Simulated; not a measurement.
# Calculated records

### Lattice dynamics of SnH2 (model cell, started as CdI2 type)

It takes space group P-3m1 (No. 164, trigonal). Conventional cell: a = 3.597 Å, b = 3.597 Å, c = 3.141 Å, α = 90.00°, β = 90.00°, γ = 120.00°. Sn has 6 H at 2.19 Å nearest. H has 3 Sn at 2.19 Å nearest. Farther neighbours are not listed.

```yaml
method: DFT PBEsol, scalar-relativistic, plane waves, PAW
program: unnamed code
settings_of_one_run: cutoff 420 eV, 15×15×16 k-mesh, 3×3×4 q-mesh, Methfessel-Paxton occupations, smearing width 0.2 eV
cost: 5 runs, 11 min in all on 4 threads of Arm Neoverse V2, shared host (the runs of this entry)
notes: The structure was built from a prototype and need not be the compound’s stable phase. The program’s warnings: eigensolver not converged, phonon interpolation lacks quadrupole term and vibrations at or below zero. With no gap, or one that is small against the smearing, the frequencies hang on the k mesh and the smearing, most of all near Kohn anomalies. Spin-orbit coupling is left out, which can matter for the heavy elements here. A phonon run warned that its eigensolver left some bands unconverged in a pass. The starting cell was built on a prototype and not taken from a measurement, so the phase need not exist. These are harmonic frequencies at zero temperature: anharmonic shifts, linewidths and thermal expansion are left out.
space_group_after_relaxation_within_0p01_a: P-3m1
volume_per_atom: 11.7 Å³
electronic_character: no gap on this mesh
highest_optical_mode_at_the_zone_centre_no_lo_to_term: 815 cm⁻¹
lowest_optical_zone_centre_mode: -281 cm⁻¹
lowest_mode_on_the_q_mesh_acoustic_modes_at_gamma_apart: -581 cm⁻¹
highest_frequency_on_the_path_or_at_a_solved_wavevector: 856 cm⁻¹
imaginary_modes_on_the_3x3x4_q_mesh: yes
```

Modes are clearly imaginary (beyond 10i cm⁻¹) at 9 of the 10 irreducible wavevectors, most at q = (0.333, 0.333, 0) (580.6i cm⁻¹), so this structure is not a minimum of the energy. The optical modes at Γ span -281 to 815 cm⁻¹ (negative means imaginary).

[Logs are printed without paths, hosts, clocks, repeated set-up lines and the standing remarks that a program may print on its own settings, such as how far it seeks lower states.]

[Hosts, paths, dates, database ids (printed as entryN), source tags and the programs' standing remarks are cut or masked in the printed files.]
